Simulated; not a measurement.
# (KCl)2(PbTe)1 [001] superlattice, started as rocksalt type: phonon inputs changed

Which inputs matter for the phonons of (KCl)2(PbTe)1 [001] superlattice, started as rocksalt type, and which break the run?

Program: an electronic-structure code. Level of theory: DFT PBE, scalar-relativistic, plane waves, PAW. Results are calculated unless marked as measured.

The structure was built from a prototype and need not be the compound's stable phase.

## 1. Starting point

The structure is tetragonal, space group I4/mmm (No. 139). Conventional cell: a = 4.567 Å, b = 4.567 Å, c = 19.704 Å, α = 90.00°, β = 90.00°, γ = 90.00°. Cl has 5 K at 3.20 to 3.23 Å and 1 Pb at 3.24 Å nearest. K has 5 Cl at 3.20 to 3.23 Å and 1 Te at 3.41 Å nearest. Nearest to Pb lie 4 Te at 3.23 Å and 2 Cl at 3.24 Å. Te has 4 Pb at 3.23 Å and 2 K at 3.41 Å nearest. Farther neighbours and most contacts between anions are not listed.

## 2. Modes at Γ

The cell comes from relaxations at this level that are not shown. The zone centre is the only wavevector solved here; it holds the modes that light can see, as far as symmetry allows. The response to a homogeneous field gives the Born charges and the dielectric tensor, and its change with displacement the Raman tensors.

The input, input.yaml:

```yaml
crystal:
  lattice:
    - [3.2290660069, 3.2290660069, 0.0]
    - [-3.2290660069, 3.2290660069, 0.0]
    - [3.2290660069, 0.0, 9.8519650043]
  atoms:
    - { symbol: Cl, position: [0.5021222928, 0.4978777072, -0.0042445857] }
    - { symbol: Cl, position: [0.8312110405, 0.1687889595, 0.337577919] }
    - { symbol: K, position: [-0.00617336, 0.00617336, 0.01234672] }
    - { symbol: K, position: [0.3395066933, 0.6604933067, 0.3209866133] }
    - { symbol: Pb, position: [0.6666666667, 0.3333333333, 0.6666666667] }
    - { symbol: Te, position: [0.1666666667, 0.8333333333, 0.6666666667] }
kpoints:
  mp_grid: { grid: [8, 8, 8] }
hamiltonian:
  xc: pbe
scf:
  occupations: { method: fixed }
output:
  eigenvalues: true
phonons:
  method: dfpt
  dielectric: true
  rigid_motions: translations
  raman: true
```

On the command line:

```
$ dft run input.yaml --threads 8 --pin off --max-ram 14336MiB --backend cpu --events-out ev --progress --plain --runs-dir out
```

Numbers of over 12 decimals in the logs are rounded to 6 here.

Output:

```text
Warning: crystal.symmetry: narrowed to the stabiliser of the run's FFT grids — unitary ops 16 → 4. A phonons.method: dfpt run fills in the rows of the dynamical matrix that it does not solve by its symmetry operations, which is exact only for operations that map its FFT grids onto themselves: filled in by any other, the frequencies could depend on the order in which like atoms are typed, or, by more than the grids' own error, on where the crystal sits among the grids' points. Excluded: 12 operations. The run can therefore solve more perturbations, solve them on more k-points, or both, and cost more. [rest of the remark cut]
Engine: dft, x86_64-unknown-linux-gnu
Pseudopotentials: kind: paw
Pseudopotential: Cl, paw, valence charge 7, recommended cutoff 420 eV (normal), Cl.paw
Pseudopotential: K, paw, valence charge 9, recommended cutoff 420 eV (normal), K.paw
Pseudopotential: Pb, paw, valence charge 14, recommended cutoff 420 eV (normal), Pb.paw
Pseudopotential: Te, paw, valence charge 16, recommended cutoff 420 eV (normal), Te.paw
Functional definition: PBE
  parameter kappa = 0.804
  parameter beta = 0.066725
  exchange = pbe_x(kappa = kappa, mu = beta*pi^2/3)
  correlation = pbe_c(beta = beta)
Crystal: 6 atoms, lattice volume = 205.450 Å³
Basis set: ecut = 420 eV, 4065 PW (Γ), exchange–correlation on 72×72×144 points (8 copies of the dense FFT grid, shifted against one another)
Bands: 38, of which v1, the nominal top of the filled ones, is band 31 counted from 1 (30 counted from 0)
Symmetry: 16 space group operations
k-points: 260 of 512 (irreducible under 1 space group operation, time reversal used)
Non-local potential: Cl, projectors of the file, l = 0: 2, l = 1: 2, l = 2: 2
Non-local potential: K, projectors of the file, l = 0: 3, l = 1: 2, l = 2: 2
Non-local potential: Pb, projectors of the file, l = 0: 2, l = 1: 2, l = 2: 2, l = 3: 2
Non-local potential: Te, projectors of the file, l = 0: 2, l = 1: 2, l = 2: 2, l = 3: 2
PAW form: soft (Blöchl's): semilocal exchange-correlation on the pseudo side does not see the compensation charge
PAW one-centre angular grid: Cl, 110 points (default); XC on 64 Gauss nodes
PAW one-centre angular grid: K, 110 points (default); XC on 64 Gauss nodes
PAW one-centre angular grid: Pb, 590 points (default); XC on 64 Gauss nodes
PAW one-centre angular grid: Te, 590 points (default); XC on 64 Gauss nodes
Initial density: superposition of atomic densities (neutral atoms: chi_scale 0, normalization atom), corrected by the library's trained network
Initial wavefunctions: pseudopotential atomic-orbital guess
Functional: x = pbe(κ = 0.804, μ = 0.219515), c = pbe(β = 0.066725)
SCF iter   1: F=—  HF=-24129.134765 eV  |F-HF|=—  |Δ(HF+E_count)|=         —  Δρ=1.34e-3  dr2=2.93e-2  ethr=1.77e-3  ⟨swp⟩=5.1  Hψ=37739  notcnv=0  defer=1147
preconditioner: auto → Resta (q_TF=auto, 2.234 Å⁻¹)  ε∞=2.7  [insulator: Δε(μ)=1.174 eV  Ē_g=13.948 eV  n_scr=42 (ndim 8)  ℏωp=17.9 eV  f_vac=0.098  ε∞_Penn≈2.7]
SCF iter   2: F=—  HF=-24129.126342 eV  |F-HF|=—  |Δ(HF+E_count)|=   8.42e-3  Δρ=5.63e-4  dr2=4.48e-3  ethr=4.72e-5  ⟨swp⟩=3.1  Hψ=15202  notcnv=0  defer=1299
SCF iter   3: F=—  HF=-24129.124964 eV  |F-HF|=—  |Δ(HF+E_count)|=   1.38e-3  Δρ=2.23e-4  dr2=4.43e-4  ethr=7.23e-6  ⟨swp⟩=3.2  Hψ=12639  notcnv=0  defer=1299
SCF iter   4: F=—  HF=-24129.124885 eV  |F-HF|=—  |Δ(HF+E_count)|=   7.86e-5  Δρ=9.33e-5  dr2=2.59e-5  ethr=7.14e-7  ⟨swp⟩=2.1  Hψ=12786  notcnv=0  defer=1299
SCF iter   5: F=—  HF=-24129.124896 eV  |F-HF|=—  |Δ(HF+E_count)|=   1.09e-5  Δρ=2.94e-5  dr2=2.93e-6  ethr=4.17e-8  ⟨swp⟩=2.0  Hψ=17322  notcnv=0  defer=1226
SCF iter   6: F=—  HF=-24129.125041 eV  |F-HF|=—  |Δ(HF+E_count)|=   1.45e-4  Δρ=7.20e-6  dr2=1.53e-7  ethr=4.72e-9  ⟨swp⟩=2.0  Hψ=17834  notcnv=0  defer=906
SCF iter   7: F=—  HF=-24129.125041 eV  |F-HF|=—  |Δ(HF+E_count)|=   2.63e-7  Δρ=2.14e-6  dr2=1.29e-8  ethr=2.47e-10  ⟨swp⟩=2.0  Hψ=15506  notcnv=0  defer=916
SCF iter   8: F=—  HF=-24129.125041 eV  |F-HF|=—  |Δ(HF+E_count)|=   1.75e-8  Δρ=4.66e-7  dr2=6.08e-10  ethr=2.08e-11  ⟨swp⟩=2.0  Hψ=15502  notcnv=0  defer=920
SCF iter   9: F=-24129.125041 eV  HF=-24129.125041 eV  |F-HF|=6.91e-11  |Δ(HF+E_count)|=   1.34e-9  Δρ=1.39e-7  dr2=5.14e-11  ethr=1.00e-12  ⟨swp⟩=17.2  Hψ=78820  notcnv=0
SCF 1 converged in 9 iterations: F = -24129.125041 eV  dr2 = 5.14e-11
  greatest PAW one-centre occupation: 0.998 electrons in one spin orbital (limit 2), on the Te atom at site 5 (counted from 0), in its partial waves of l = 2
NSCF: frozen V_eff on 3 k-points
DFPT response loops at Γ: preconditioner auto → Resta (q_TF=auto, 2.234 Å⁻¹)  ε∞=7.1 (no band partly filled); β = 1.00, the filter's whole step (`scf.mixing.beta` (0.50) is not read by the response loops at its default; to damp them type it under 1.00, their step now; it binds the ground state too); Broyden in place of MSR1
── the response to a field inside a basis, on 12×12×8 k-points: an SCF that follows is theirs, and a resumed run solves both again ──
Bands: 32, of which v1, the nominal top of the filled ones, is band 31 counted from 1 (30 counted from 0)
k-points: 312
Initial density: handed on by an earlier stage of this run
Initial wavefunctions: pseudopotential atomic-orbital guess (no wavefunctions were taken with the density)
Eigensolver: Dense (312 Hₖ)
SCF iter   1: F=—  HF=-24129.069648 eV  |F-HF|=—  |Δ(HF+E_count)|=         —  Δρ=1.38e-4  dr2=1.23e-5  ethr=1.00e-1
preconditioner: auto → Resta (q_TF=auto, 2.234 Å⁻¹)  ε∞=3.3  [insulator: Δε(μ)=1.236 eV  Ē_g=11.854 eV  n_scr=42 (ndim 8)  ℏωp=17.9 eV  f_vac=0.099  ε∞_Penn≈3.3]
SCF iter   2: F=—  HF=-24129.069656 eV  |F-HF|=—  |Δ(HF+E_count)|=   8.72e-6  Δρ=7.40e-5  dr2=3.87e-6  ethr=1.99e-8
SCF iter   3: F=—  HF=-24129.069660 eV  |F-HF|=—  |Δ(HF+E_count)|=   3.98e-6  Δρ=5.07e-6  dr2=7.28e-8  ethr=6.24e-9
SCF iter   4: F=—  HF=-24129.069660 eV  |F-HF|=—  |Δ(HF+E_count)|=   6.88e-8  Δρ=1.41e-6  dr2=5.98e-9  ethr=1.17e-10
SCF iter   5: F=—  HF=-24129.069660 eV  |F-HF|=—  |Δ(HF+E_count)|=   9.03e-9  Δρ=4.18e-7  dr2=5.57e-10  ethr=9.65e-12
SCF iter   6: F=-24129.069660 eV  HF=-24129.069660 eV  |F-HF|=4.00e-11  |Δ(HF+E_count)|=  7.75e-10  Δρ=1.24e-7  dr2=5.48e-11  ethr=1.00e-12
SCF 1 converged in 6 iterations: F = -24129.069660 eV  dr2 = 5.48e-11
DFPT response loops at Γ: preconditioner auto → Resta (q_TF=auto, 2.234 Å⁻¹)  ε∞=7.0 (no band partly filled); β = 1.00, the filter's whole step (`scf.mixing.beta` (0.50) is not read by the response loops at its default; to damp them type it under 1.00, their step now; it binds the ground state too); Broyden in place of MSR1
DFPT response loops at Γ: mixed as the last ones told, above
WARN: field response: ε∞ stands inside a basis, on 12×12×8 points; the force constants stand on the 8×8×8 k-mesh, whose period is 8.72 times the interband length at k = (0.0000, -0.5000, 0.0000), direct gap 1.187 eV, under 14: take them and everything formed from them as unconverged, and compare with a denser kpoints.mp_grid
SCF converged after 9 iterations
Free energy (F): -24129.125041 eV
Harris-Foulkes:  -24129.125041 eV  (|F-HF|=6.91e-11)
Internal energy: -24129.125041 eV  (E = F + TS)
E sigma→0 (E₀):  -24129.125041 eV
Fermi energy:    4.861213 eV
--- Per-component energies (eV) ---
  E_band       = -655.686814
  E_kinetic    = 1297.676788
  E_local      = -4975.911375  (includes V_loc(G=0)·N_el)
  E_nonlocal   = 121.933941
  E_hartree    = 2237.529396
  E_xc         = -830.746312
  E_vxc        = -811.503649  (∫ρ·V_xc dr)
  E_paw        = -17948.293034  (= ΣΔE_a)
  E_vpaw       = -762.941531  (= ΣTr[D̂ρ^β])
  E_aug_tail   = 0.000029  (compensation charges beyond the density's cutoff)
  E_ewald      = -4031.314472
  E_smearing   = -0.000000  (= −TS)
  E_closure    = 0.000000  (closes the sum)
  Σ components = -24129.125041   (vs F -24129.125041, Δ=0.00e0)
--- Band table (eV; the first three rows and the last of 260) ---
  k-point 0: bands = [... 27 lower, 1.8145, 3.0084, 3.0084, 3.3349, 7.4486, 7.6652, 8.8220, 8.8649, ... 3 higher]
  k-point 1: bands = [... 27 lower, 1.8262, 3.0067, 3.0067, 3.2964, 7.3920, 7.7975, 8.7058, 9.0167, ... 3 higher]
  k-point 2: bands = [... 27 lower, 1.8433, 3.0026, 3.0026, 3.1980, 7.3538, 8.0362, 8.6081, 9.2202, ... 3 higher]
  k-point 259: bands = [... 27 lower, 1.6955, 1.7782, 1.8233, 3.8381, 7.0227, 8.4643, 9.1656, 9.1986, ... 3 higher]
--- Phonons (Γ-DFPT): 12 representative perturbations + reference, on 260 of 512 k-points (Σ response iterations 41) ---
  ASR residual: 1.570e-4 → 0.000e0 eV/Å²; symmetrization residual: 2.033e-5 eV/Å²
  The last average, over the group as it would stand without the narrowing to the FFT grids, took up to 6.110e-6 eV/Å² of the zone centre's force constants
  ASR residual per site (eV/Å²): 1.57e-4 1.57e-4 5.90e-5 5.90e-5 6.84e-5 1.30e-4
  Γ frequencies (cm⁻¹): -16.22 -16.22 0.00 0.00 0.00 27.92 37.48 37.48 51.80 51.80 81.29 115.39 115.39 117.41 117.41 119.65 132.46 141.68
  ε∞ (high-frequency dielectric tensor):
       12.044650     0.000000    -0.000000
        0.000000    12.044650     0.000000
       -0.000000     0.000000     3.248863
  softest optical mode at Γ: -16.22 cm⁻¹; the repairs (sum rule, projections) moved no ω² at Γ by more than (2.21 cm⁻¹)²
  Born effective charges Z* (e; rows j = field, columns β = displacement):
    site 0:
        -1.13300   -0.00000    0.00000
         0.00000   -1.13300   -0.00000
         0.00000   -0.00000   -1.76322
    site 1:
        -1.13300   -0.00000   -0.00000
         0.00000   -1.13300   -0.00000
         0.00000   -0.00000   -1.76322
    site 2:
         1.05830   -0.00000   -0.00000
        -0.00000    1.05830   -0.00000
         0.00000   -0.00000    1.30501
    site 3:
         1.05830   -0.00000   -0.00000
        -0.00000    1.05830   -0.00000
        -0.00000    0.00000    1.30501
    site 4:
         7.05345    0.00000    0.00000
        -0.00000    7.05345    0.00000
        -0.00000    0.00000    1.69719
    site 5:
        -6.90406    0.00000   -0.00000
         0.00000   -6.90406   -0.00000
         0.00000   -0.00000   -0.78077
  Z* charge neutrality: 1.481e-2 e pre-enforcement
  solved inside a basis spanned on kpoints, on 12×12×8 k-points transformed towards the longest dipole: ε∞ is read to err by 7.8e-2, Z* by 6.7e-2 e (field_mesh: kpoints solves on kpoints); Z* is corrected for what the basis lacks
  Raman tensors (in the event stream and the table raman_tensors.tsv): an entry may err by 8.4e-1 Å², one of the second-order susceptibility by 1.7e-17 pm/V (basis, points and sum rule); their sum over the sites missed zero by 3.553e-15 Å² ahead of its enforcement
  optical modes at Γ without the LO–TO term, one row a degenerate level:
      ω (cm⁻¹)  modes    IR ((D/Å)²/amu)  static Raman (Å⁴/amu)  depolarisation
        -16.22      2            28.5573                 0.0000               —
         27.92      1             1.8595                 0.0000               —
         37.48      2             0.0074                 0.0000               —
         51.80      2             0.0000                 0.9163           0.750
         81.29      1             1.0045                 0.0000               —
        115.39      2             5.7362                 0.0000               —
        117.41      2             0.0000                 0.7513           0.750
        119.65      1             0.0000               551.9564           0.113
        132.46      1             3.6234                 0.0000               —
        141.68      1             0.0000                 4.7259           0.121
  optical modes at Γ + LO–TO along q̂ = [1.0000, 0.0000, 0.0000]:
      ω (cm⁻¹)  modes    IR ((D/Å)²/amu)  static Raman (Å⁴/amu)  depolarisation
        -16.22      1            14.2786                 0.0000               —
         27.92      1             1.8595                 0.0000               —
         37.47      1             0.0001                 0.0000               —
         37.48      1             0.0037                 0.0000               —
         51.80      2             0.0000                 0.9163           0.750
         81.29      1             1.0045                 0.0000               —
         89.96      1             4.3455                 0.0000               —
        115.39      1             2.8681                 0.0000               —
        117.41      2             0.0000                 0.7513           0.750
        119.65      1             0.0000               551.9564           0.113
        132.46      1             3.6234                 0.0000               —
        140.51      1            12.8049                 0.0000               —
        141.68      1             0.0000                 4.7259           0.121
  optical modes at Γ + LO–TO along q̂ = [0.0000, 1.0000, 0.0000]:
      ω (cm⁻¹)  modes    IR ((D/Å)²/amu)  static Raman (Å⁴/amu)  depolarisation
        -16.22      1            14.2786                 0.0000               —
         27.92      1             1.8595                 0.0000               —
         37.47      1             0.0001                 0.0000               —
         37.48      1             0.0037                 0.0000               —
         51.80      2             0.0000                 0.9163           0.750
         81.29      1             1.0045                 0.0000               —
         89.96      1             4.3455                 0.0000               —
        115.39      1             2.8681                 0.0000               —
        117.41      2             0.0000                 0.7513           0.750
        119.65      1             0.0000               551.9564           0.113
        132.46      1             3.6234                 0.0000               —
        140.51      1            12.8049                 0.0000               —
        141.68      1             0.0000                 4.7259           0.121
  optical modes at Γ + LO–TO along q̂ = [0.0000, 0.0000, 1.0000]:
      ω (cm⁻¹)  modes    IR ((D/Å)²/amu)  static Raman (Å⁴/amu)  depolarisation
        -16.22      2            28.5573                 0.0000               —
         37.48      2             0.0074                 0.0000               —
         51.80      2             0.0000                 0.9163           0.750
         54.72      1             0.2069                 0.0000               —
         93.14      1             0.3150                 0.0000               —
        115.39      2             5.7362                 0.0000               —
        117.41      2             0.0000                 0.7513           0.750
        119.65      1             0.0000               551.9564           0.113
        141.68      1             0.0000                 4.7259           0.121
        184.38      1             5.9655                 0.0000               —
```

It took 26 min on 8 threads of Intel Xeon Platinum 8488C (Sapphire Rapids), shared host; peak memory 8.6 GiB; 2.8 h of CPU time.

Reading the cycles: dr2 is the Hartree energy of the density residual (eV), the measure of convergence; HF is the Harris–Foulkes estimate of the energy, which meets the free energy F at convergence.

Numbers from this step:

| Property | Result |
| --- | --- |
| gap on the k-mesh | 1.187 eV |
| volume per atom | 34.24 Å³ |
| sum-rule residual before enforcement | 1.57e-4 eV/Å² |
| miss of the charge sum rule | 0.01481 e |
| estimated error of the dielectric tensor | 0.07784 |
| estimated error of the Born charges | 0.06742 e |
| point group | 4/mmm |
| highest optical mode at the zone centre (no LO-TO term) | 141.7 cm⁻¹ |
| lowest optical zone-centre mode | -16.22 cm⁻¹ |
| mean high-frequency dielectric constant | 9.113 |
| largest Born charge (third of the trace) | 5.268 e |
| top of the zone-centre spectrum with the field | 184.4 cm⁻¹ |

Without the LO-TO term. Patterns of degenerate modes are one choice out of their space. Modes at Γ, with each element's share of the kinetic energy (negative means imaginary):

| mode | frequency (cm⁻¹) | symmetry | Cl % | K % | Pb % | Te % |
| --- | --- | --- | --- | --- | --- | --- |
| 1 | -16.2 | Eu | 0 | 0 | 36 | 64 |
| 2 | -16.2 | Eu | 0 | 0 | 36 | 64 |
| 3 | 0.0 | acoustic | 15 | 16 | 43 | 26 |
| 4 | 0.0 | acoustic | 15 | 16 | 43 | 26 |
| 5 | 0.0 | acoustic | 15 | 16 | 43 | 26 |
| 6 | 27.9 | A2u | 36 | 6 | 51 | 8 |
| 7 | 37.5 | Eu | 25 | 44 | 21 | 10 |
| 8 | 37.5 | Eu | 25 | 44 | 21 | 10 |
| 9 | 51.8 | Eg | 41 | 59 | 0 | 0 |
| 10 | 51.8 | Eg | 41 | 59 | 0 | 0 |
| 11 | 81.3 | A2u | 41 | 0 | 5 | 53 |
| 12 | 115.4 | Eu | 60 | 40 | 0 | 0 |
| 13 | 115.4 | Eu | 60 | 40 | 0 | 0 |
| 14 | 117.4 | Eg | 59 | 41 | 0 | 0 |
| 15 | 117.4 | Eg | 59 | 41 | 0 | 0 |
| 16 | 119.7 | A1g | 63 | 37 | 0 | 0 |
| 17 | 132.5 | A2u | 8 | 78 | 1 | 13 |
| 18 | 141.7 | A1g | 37 | 63 | 0 | 0 |

Displacements in mode 2 (-16.2 cm⁻¹), the largest set to 1:
```
Cl1  0.00 -0.02  0.00
Cl2  0.00 -0.02  0.00
K3   0.00 -0.05  0.00
K4   0.00 -0.05  0.00
Pb5  0.00 -0.59  0.00
Te6 -0.01  1.00  0.00
```

Displacements in mode 18 (141.7 cm⁻¹), the largest set to 1:
```
Cl1  0.00  0.00 -0.80
Cl2  0.00  0.00  0.80
K3   0.00  0.00  1.00
K4   0.00  0.00 -1.00
Pb5  0.00  0.00  0.00
Te6  0.00  0.00  0.00
```

Before it was imposed, the acoustic sum rule was missed by 1.6e-4 eV/Å² and the charge sum rule by 0.015 e. Small misses are needed for a sound result but don't prove that mesh and cutoff are converged. The lowest optical mode is imaginary, 16.2i cm⁻¹, so the energy falls along it.

The log warns of the k mesh: “the force constants stand on the 8×8×8 k-mesh, whose period is 8.72 times the interband length at k = (0.0000, -0.5000, 0.0000), direct gap 1.187 eV, under 14: take them and everything formed from them as unconverged”.

(Part 1 of 2 ends here.)

[Logs are printed without paths, hosts, clocks, repeated set-up lines and the standing remarks that a program may print on its own settings, such as how far it seeks lower states.]

[Hosts, paths, dates, database ids (printed as entryN), source tags and the programs' standing remarks are cut or masked in the printed files.]
